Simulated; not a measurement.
# Li2O (111) on Zr(0001): work function and capacitance, part 3 of 6

How does Li2O (111) on Zr(0001) act as a gate dielectric or work-function layer?

Plane-wave DFT, LDA, built-in PAW.

So far, work function, upper face (eV): step 2 (the bare metal) 4.31; step 3 (7 atoms, units 1) 2.36.

**6. Relaxing in the field, 7 atoms, units 1, field 0.1 V/Å**

Now the atoms may follow the field. A weak field makes forces of meV/Å to tens of meV/Å, so the force tolerance is set well below the usual one.

Input file input.yaml:

```yaml
crystal:
  lattice:
    - [3.2668333279, -2.9e-09, 0.0]
    - [-1.6334166614, 2.8291606533, 0.0]
    - [0.0, 0.0, 29.5272685544]
  atoms:
    - { symbol: Zr, position: [0.3333333333, 0.6666666667, 0.3048029987] }
    - { symbol: Zr, position: [0.0, 0.0, 0.3911456667] }
    - { symbol: Zr, position: [0.3333333333, 0.6666666667, 0.4756774848] }
    - { symbol: Zr, position: [0.0, 0.0, 0.5593224282] }
    - { symbol: Li, position: [0.3333333333, 0.6666666667, 0.6274186976] }
    - { symbol: O, position: [1.0, 0.0, 0.6416703595] }
    - { symbol: Li, position: [0.6666666667, 0.3333333333, 0.6634367271] }
kpoints:
  mp_grid: { grid: [12, 12, 1] }
hamiltonian:
  xc: lda
scf:
  occupations: { method: fermi_dirac, width: 0.1 }
  convergence: { dr2_threshold: 1.0e-10 }
efield:
  axis: 3
  dipole_correction: true
  ramp_position: 0.97
  ramp_width: 0.06
  amplitude: 0.1
relax:
  f_tol: 0.001
  max_steps: 60
  constraints: [{ sites: [0, 1] }]
output:
  write_potential: true
  write_density: true
  volumetric_format: npy
```

Started as:

```sh
$ dft run input.yaml --threads 4 --pin off --max-ram 8192MiB --backend cpu --events-out ev --progress --plain --runs-dir out
```

Numbers of over 12 decimals in the logs are rounded to 6 here.

The log of the run:

```text
[...]
Crystal: 7 atoms, lattice volume = 272.903 Å³
Basis set: ecut = 420 eV, 5439 PW (Γ)
Bands: 37, of which v1, the nominal top of the filled ones, is band 30 counted from 1 (29 counted from 0)
Symmetry: 6 space group operations
[...]
k-points: 19 of 144 (time reversal used)
[...]
SCF iter   1: F=—  HF=-17275.309107 eV  |F-HF|=—  |Δ(HF+E_count)|=         —  Δρ=5.61e-2  dr2=1.11e2  ethr=3.10e-3  p=0.072 e·Å  D=4.75e-2 V/Å  ΔV_dip=-1.40 eV  dr2_dipole=4.27e1  V_vac-E_F(+/−)=8.79/7.48 eV  ⟨swp⟩=10.9  Hψ=3679  notcnv=0
[...]
SCF iter  21: F=-17269.274201 eV  HF=-17269.274201 eV  |F-HF|=0.00e0  |Δ(HF+E_count)|=  3.02e-10  Δρ=4.08e-8  dr2=6.99e-12  ethr=1.00e-12  p=0.185 e·Å  D=1.23e-1 V/Å  ΔV_dip=-3.62 eV  dr2_dipole=9.29e-13  V_vac-E_F(+/−)=2.88/3.79 eV  ⟨swp⟩=8.4  Hψ=3924  notcnv=0
SCF 1 converged in 21 iterations: F = -17269.274201 eV  dr2 = 6.99e-12
[...]
relax step   1: F+E_penalty+E_count = -17269.27420114 eV  Δ(F+E_penalty+E_count) = +0.000e0 eV  max|allowed force component| = 2.460e-2 eV/Å  Δτ_max = 0.0000 Å  (21 SCF iters, accepted)
[...]
SCF iter   9: F=-17269.274246 eV  HF=-17269.274246 eV  |F-HF|=7.28e-11  |Δ(HF+E_count)|=  3.64e-11  Δρ=8.03e-8  dr2=9.12e-11  ethr=1.00e-12  p=0.186 e·Å  D=1.23e-1 V/Å  ΔV_dip=-3.63 eV  dr2_dipole=2.43e-11  V_vac-E_F(+/−)=2.87/3.79 eV  ⟨swp⟩=6.3  Hψ=4178  notcnv=0
SCF 2 converged in 9 iterations: F = -17269.274246 eV  dr2 = 9.12e-11
relax step   2: F+E_penalty+E_count = -17269.27424559 eV  Δ(F+E_penalty+E_count) = -4.445e-5 eV  max|allowed force component| = 1.935e-2 eV/Å  Δτ_max = 0.0018 Å  (9 SCF iters, accepted)
SCF iter   1: F=—  HF=-17269.275035 eV  |F-HF|=—  |Δ(HF+E_count)|=         —  Δρ=4.27e-4  dr2=2.24e-3  ethr=1.84e-4  p=0.186 e·Å  D=1.23e-1 V/Å  ΔV_dip=-3.63 eV  dr2_dipole=5.68e-4  V_vac-E_F(+/−)=2.88/3.79 eV  ⟨swp⟩=2.9  Hψ=1232  notcnv=0
[...]
SCF iter  11: F=-17269.274344 eV  HF=-17269.274344 eV  |F-HF|=1.09e-11  |Δ(HF+E_count)|=   3.15e-9  Δρ=7.21e-8  dr2=5.50e-11  ethr=1.00e-12  p=0.189 e·Å  D=1.25e-1 V/Å  ΔV_dip=-3.70 eV  dr2_dipole=1.92e-11  V_vac-E_F(+/−)=2.81/3.79 eV  ⟨swp⟩=6.6  Hψ=4489  notcnv=0
SCF 3 converged in 11 iterations: F = -17269.274344 eV  dr2 = 5.50e-11
[...]
relax step   3: F+E_penalty+E_count = -17269.27434365 eV  Δ(F+E_penalty+E_count) = -9.806e-5 eV  max|allowed force component| = 6.132e-3 eV/Å  Δτ_max = 0.0117 Å  (11 SCF iters, accepted)
[...]
relax step   4: F+E_penalty+E_count = -17269.27435683 eV  Δ(F+E_penalty+E_count) = -1.317e-5 eV  max|allowed force component| = 6.437e-3 eV/Å  Δτ_max = 0.0027 Å  (10 SCF iters, accepted)
SCF iter   1: F=—  HF=-17269.274645 eV  |F-HF|=—  |Δ(HF+E_count)|=         —  Δρ=6.70e-5  dr2=4.38e-4  ethr=3.70e-6  p=0.189 e·Å  D=1.25e-1 V/Å  ΔV_dip=-3.70 eV  dr2_dipole=1.39e-4  V_vac-E_F(+/−)=2.81/3.79 eV  ⟨swp⟩=1.0  Hψ=1007  notcnv=0
[...]
SCF iter   8: F=-17269.274363 eV  HF=-17269.274363 eV  |F-HF|=1.09e-11  |Δ(HF+E_count)|=  1.09e-10  Δρ=1.03e-7  dr2=5.70e-11  ethr=1.00e-12  p=0.189 e·Å  D=1.25e-1 V/Å  ΔV_dip=-3.69 eV  dr2_dipole=1.01e-12  V_vac-E_F(+/−)=2.81/3.79 eV  ⟨swp⟩=7.7  Hψ=3927  notcnv=0
SCF 5 converged in 8 iterations: F = -17269.274363 eV  dr2 = 5.70e-11
relax step   5: F+E_penalty+E_count = -17269.27436312 eV  Δ(F+E_penalty+E_count) = -6.291e-6 eV  max|allowed force component| = 9.848e-4 eV/Å  Δτ_max = 0.0011 Å  (8 SCF iters, accepted)
[...]
SCF converged after 8 iterations
Free energy (F): -17269.274363 eV
[...]
Internal energy: -17269.030344 eV  (E = F + TS)
E sigma→0 (E₀):  -17269.152353 eV
Entropy (-TS):   -0.244020 eV (-34.860 meV/atom)
Fermi energy:    3.473096 eV
Dipole field:    D = 0.125111 V/Å  (p = 0.188687 e·Å, saw-weighted, corrected)
Work function:   not extracted (applied field tilts the vacuum); planar V_es + V_field profile in the machine report
[...]
--- Forces (eV/Å), atoms counted from 1 ---
  atom   1  Zr     0.00000000     0.00000000     0.78541391
  atom   2  Zr    -0.00000000     0.00000000    -0.78471898
  atom   3  Zr     0.00000000     0.00000000    -0.00080589
  atom   4  Zr     0.00000000    -0.00000000     0.00021738
  atom   5  Li     0.00000000     0.00000000     0.00096445
  atom   6  O     -0.00000000    -0.00000000     0.00000227
  atom   7  Li     0.00000000    -0.00000000    -0.00098483
  max |Σ_I F_I| component: 8.83e-5 eV/Å
--- Band table (eV; the first three rows and the last of 19) ---
  k-point 0: bands = [... 26 lower, 3.3537, 3.4469, 4.0644, 4.1739, 4.1739, 4.2183, 4.2183, 4.4385, ... 3 higher]
  k-point 1: bands = [... 26 lower, 3.3505, 3.4983, 3.7523, 3.9597, 4.0341, 4.1078, 4.3038, 4.3633, ... 3 higher]
  k-point 2: bands = [... 26 lower, 3.0313, 3.2266, 3.4012, 3.6475, 3.7919, 3.8677, 4.1723, 4.5509, ... 3 higher]
  k-point 18: bands = [... 26 lower, 2.3751, 2.7291, 2.9356, 3.2354, 3.5639, 3.6114, 3.6656, 3.7565, ... 3 higher]
--- Relaxed structure (5 steps of the walk, 5 accepted, 0 SCFs on fresh bases) ---
  F+E_penalty+E_count = -17269.27436312 eV   max|allowed force component| = 9.848e-4 eV/Å
  atoms:
    - { symbol: Zr, position: [0.333333, 0.666667, 0.304803] }
    - { symbol: Zr, position: [-4.229421046129526e-17, -4.720335989272344e-17, 0.391146] }
    - { symbol: Zr, position: [0.333333, 0.666667, 0.475725] }
[...]
- { symbol: Li, position: [0.333333, 0.666667, 0.627478] }
    - { symbol: O, position: [1.0, -4.72033600607445e-17, 0.642057] }
    - { symbol: Li, position: [0.666667, 0.333333, 0.663307] }
```

Run time: 31 s. Hardware: 4 threads of Arm Neoverse V1, shared host; peak memory 0.59 GiB.

Relaxation path:

```csv
step,energy less that of the first step (eV),largest force component (eV/Å)
1,0.0000,0.0246
2,0.0000,0.0194
3,-0.0001,0.0061
4,-0.0002,0.0064
5,-0.0002,0.0010
```

The run keeps the 6 symmetry operations that it works with, so distortions that break them were not tested.

The atoms that moved most (Å):

```csv
atom,dx,dy,dz,length
O6,0.000,0.000,0.011,0.011
```

Final coordinates:

```xyz
7
Lattice="3.2668 0.0000 0.0000 -1.6334 2.8292 0.0000 0.0000 0.0000 29.5273" Properties=species:S:1:pos:R:3
Zr    0.0000    1.8861    9.0000
Zr    0.0000    0.0000   11.5495
Zr    0.0000    1.8861   14.0469
Zr    0.0000    0.0000   16.5139
Li    0.0000    1.8861   18.5277
O     3.2668    0.0000   18.9582
Li    1.6334    0.9431   19.5856
```

This step gave:

```yaml
energy_at_zero_smearing: -17269.1524 eV
dipole_along_the_normal: 0.1887 e·Å
```

The relaxation took 5 steps and lowered the energy by 1.6e-4 eV; the largest force on the free atoms ends at 9.8e-4 eV/Å.

The dipole is 0.189 e·Å.

**7. Field on, atoms free, 7 atoms, units 1, field -0.1 V/Å**

The opposite sign, again from the field-free geometry; the difference of the two cancels what relaxes without a field.

input.yaml, as its differences from that of step 6:

```diff
@@ -25,3 +25,3 @@
   ramp_width: 0.06
-  amplitude: 0.1
+  amplitude: -0.1
 relax:
```

The log of the run:

```text
[...]
Crystal: 7 atoms, lattice volume = 272.903 Å³
Basis set: ecut = 420 eV, 5439 PW (Γ)
Bands: 37, of which v1, the nominal top of the filled ones, is band 30 counted from 1 (29 counted from 0)
Symmetry: 6 space group operations
[...]
k-points: 19 of 144 (time reversal used)
[...]
SCF iter   1: F=—  HF=-17275.322201 eV  |F-HF|=—  |Δ(HF+E_count)|=         —  Δρ=5.60e-2  dr2=1.11e2  ethr=3.10e-3  p=-0.072 e·Å  D=-4.76e-2 V/Å  ΔV_dip=1.40 eV  dr2_dipole=4.19e1  V_vac-E_F(+/−)=7.44/8.68 eV  ⟨swp⟩=10.8  Hψ=3691  notcnv=0
[...]
SCF iter  21: F=-17269.253789 eV  HF=-17269.253789 eV  |F-HF|=3.64e-11  |Δ(HF+E_count)|=   3.51e-9  Δρ=9.54e-8  dr2=6.65e-11  ethr=1.00e-12  p=0.019 e·Å  D=1.23e-2 V/Å  ΔV_dip=-0.36 eV  dr2_dipole=8.07e-12  V_vac-E_F(+/−)=1.88/4.88 eV  ⟨swp⟩=8.1  Hψ=4867  notcnv=0
SCF 1 converged in 21 iterations: F = -17269.253789 eV  dr2 = 6.65e-11
[...]
relax step   1: F+E_penalty+E_count = -17269.25378936 eV  Δ(F+E_penalty+E_count) = +0.000e0 eV  max|allowed force component| = 2.592e-2 eV/Å  Δτ_max = 0.0000 Å  (21 SCF iters, accepted)
[...]
SCF iter   9: F=-17269.253841 eV  HF=-17269.253841 eV  |F-HF|=4.37e-11  |Δ(HF+E_count)|=  1.82e-11  Δρ=7.03e-8  dr2=7.94e-11  ethr=1.00e-12  p=0.018 e·Å  D=1.20e-2 V/Å  ΔV_dip=-0.35 eV  dr2_dipole=3.88e-12  V_vac-E_F(+/−)=1.89/4.88 eV  ⟨swp⟩=8.4  Hψ=3953  notcnv=0
SCF 2 converged in 9 iterations: F = -17269.253841 eV  dr2 = 7.94e-11
relax step   2: F+E_penalty+E_count = -17269.25384089 eV  Δ(F+E_penalty+E_count) = -5.153e-5 eV  max|allowed force component| = 2.103e-2 eV/Å  Δτ_max = 0.0017 Å  (9 SCF iters, accepted)
SCF iter   1: F=—  HF=-17269.254896 eV  |F-HF|=—  |Δ(HF+E_count)|=         —  Δρ=5.50e-4  dr2=3.65e-3  ethr=3.36e-4  p=0.018 e·Å  D=1.20e-2 V/Å  ΔV_dip=-0.35 eV  dr2_dipole=2.34e-4  V_vac-E_F(+/−)=1.89/4.88 eV  ⟨swp⟩=3.2  Hψ=1283  notcnv=0
[...]
SCF iter  12: F=-17269.253915 eV  HF=-17269.253915 eV  |F-HF|=1.46e-11  |Δ(HF+E_count)|=  1.09e-11  Δρ=5.02e-8  dr2=2.41e-11  ethr=1.00e-12  p=0.015 e·Å  D=9.89e-3 V/Å  ΔV_dip=-0.29 eV  dr2_dipole=1.20e-11  V_vac-E_F(+/−)=1.95/4.88 eV  ⟨swp⟩=7.2  Hψ=3482  notcnv=0
SCF 3 converged in 12 iterations: F = -17269.253915 eV  dr2 = 2.41e-11
relax step   3: F+E_penalty+E_count = -17269.25391453 eV  Δ(F+E_penalty+E_count) = -7.364e-5 eV  max|allowed force component| = 1.435e-2 eV/Å  Δτ_max = 0.0141 Å  (12 SCF iters, accepted)
[...]
relax step   4: F+E_penalty+E_count = -17269.25396703 eV  Δ(F+E_penalty+E_count) = -5.250e-5 eV  max|allowed force component| = 6.965e-3 eV/Å  Δτ_max = 0.0038 Å  (10 SCF iters, accepted)
SCF iter   1: F=—  HF=-17269.254257 eV  |F-HF|=—  |Δ(HF+E_count)|=         —  Δρ=9.49e-5  dr2=7.11e-4  ethr=9.35e-6  p=0.015 e·Å  D=1.00e-2 V/Å  ΔV_dip=-0.30 eV  dr2_dipole=2.11e-4  V_vac-E_F(+/−)=1.94/4.88 eV  ⟨swp⟩=1.0  Hψ=1007  notcnv=0
[...]
SCF iter   9: F=-17269.253974 eV  HF=-17269.253974 eV  |F-HF|=1.46e-11  |Δ(HF+E_count)|=  1.09e-11  Δρ=4.65e-8  dr2=4.23e-11  ethr=1.00e-12  p=0.015 e·Å  D=1.02e-2 V/Å  ΔV_dip=-0.30 eV  dr2_dipole=1.78e-12  V_vac-E_F(+/−)=1.94/4.88 eV  ⟨swp⟩=7.6  Hψ=3744  notcnv=0
SCF 5 converged in 9 iterations: F = -17269.253974 eV  dr2 = 4.23e-11
relax step   5: F+E_penalty+E_count = -17269.25397388 eV  Δ(F+E_penalty+E_count) = -6.846e-6 eV  max|allowed force component| = 7.422e-4 eV/Å  Δτ_max = 0.0016 Å  (9 SCF iters, accepted)
[...]
SCF converged after 9 iterations
Free energy (F): -17269.253974 eV
[...]
Internal energy: -17269.007296 eV  (E = F + TS)
E sigma→0 (E₀):  -17269.130635 eV
Entropy (-TS):   -0.246678 eV (-35.240 meV/atom)
Fermi energy:    3.437320 eV
Dipole field:    D = 0.010199 V/Å  (p = 0.015381 e·Å, saw-weighted, corrected)
Work function:   not extracted (applied field tilts the vacuum); planar V_es + V_field profile in the machine report
[...]
--- Forces (eV/Å), atoms counted from 1 ---
  atom   1  Zr     0.00000000     0.00000000     0.78233213
  atom   2  Zr     0.00000000    -0.00000000    -0.78215580
  atom   3  Zr     0.00000000     0.00000000     0.00014518
  atom   4  Zr    -0.00000000     0.00000000    -0.00001783
  atom   5  Li     0.00000000     0.00000000    -0.00074220
  atom   6  O     -0.00000000    -0.00000000     0.00009873
  atom   7  Li    -0.00000000    -0.00000000     0.00060675
  max |Σ_I F_I| component: 2.67e-4 eV/Å
--- Band table (eV; the first three rows and the last of 19) ---
  k-point 0: bands = [... 26 lower, 3.2331, 3.4344, 4.0214, 4.1358, 4.1358, 4.1822, 4.1822, 4.3989, ... 3 higher]
  k-point 1: bands = [... 26 lower, 3.3012, 3.4099, 3.7094, 3.9249, 4.0052, 4.0670, 4.2659, 4.3274, ... 3 higher]
  k-point 2: bands = [... 26 lower, 3.0000, 3.1910, 3.3672, 3.6122, 3.7035, 3.7988, 4.1374, 4.5144, ... 3 higher]
  k-point 18: bands = [... 26 lower, 2.3375, 2.6931, 2.9087, 3.1967, 3.5264, 3.5771, 3.6440, 3.7189, ... 3 higher]
--- Relaxed structure (5 steps of the walk, 5 accepted, 0 SCFs on fresh bases) ---
  F+E_penalty+E_count = -17269.25397388 eV   max|allowed force component| = 7.422e-4 eV/Å
  atoms:
    - { symbol: Zr, position: [0.333333, 0.666667, 0.304803] }
    - { symbol: Zr, position: [-4.229421046129526e-17, -4.720335989272344e-17, 0.391146] }
    - { symbol: Zr, position: [0.333333, 0.666667, 0.475633] }
    - { symbol: Zr, position: [-4.229421046129525e-17, -4.720335989272344e-17, 0.559386] }
    - { symbol: Li, position: [0.333333, 0.666667, 0.627360] }
    - { symbol: O, position: [1.0, -4.72033600607445e-17, 0.641287] }
    - { symbol: Li, position: [0.666667, 0.333333, 0.663605] }
```

Wall time 31 s (4 threads); peak memory 0.59 GiB; 2 min of CPU time.

Step by step:

```csv
step,energy less that of the first step (eV),largest force component (eV/Å)
1,0.0000,0.0259
2,-0.0001,0.0210
3,-0.0001,0.0143
4,-0.0002,0.0070
5,-0.0002,0.0007
```

Forces are held to the 6 operations that the run works with; a distortion that breaks them can't arise in this run.

The atoms that moved most (Å):

```csv
atom,dx,dy,dz,length
O6,0.000,0.000,-0.011,0.011
```

This step gave:

| Property | Result |
| --- | --- |
| energy at zero smearing | -17269.1306 eV |
| dipole along the normal | 0.01538 e·Å |

The relaxation took 5 steps and lowered the energy by 1.8e-4 eV; the largest force on the free atoms ends at 7.4e-4 eV/Å.

The dipole is 0.0154 e·Å.

[end of part 3 of 6]

[Logs are printed without paths, hosts, clocks, repeated set-up lines and the standing remarks that a program may print on its own settings, such as how far it seeks lower states.]

[Hosts, paths, dates, database ids (printed as entryN), source tags and the programs' standing remarks are cut or masked in the printed files.]

[Maps of the electrostatic potential energy from the program leave out the sawtooth potential of an applied field or a dipole correction, so their vacuum need not be flat; planar profiles and work functions include it.]
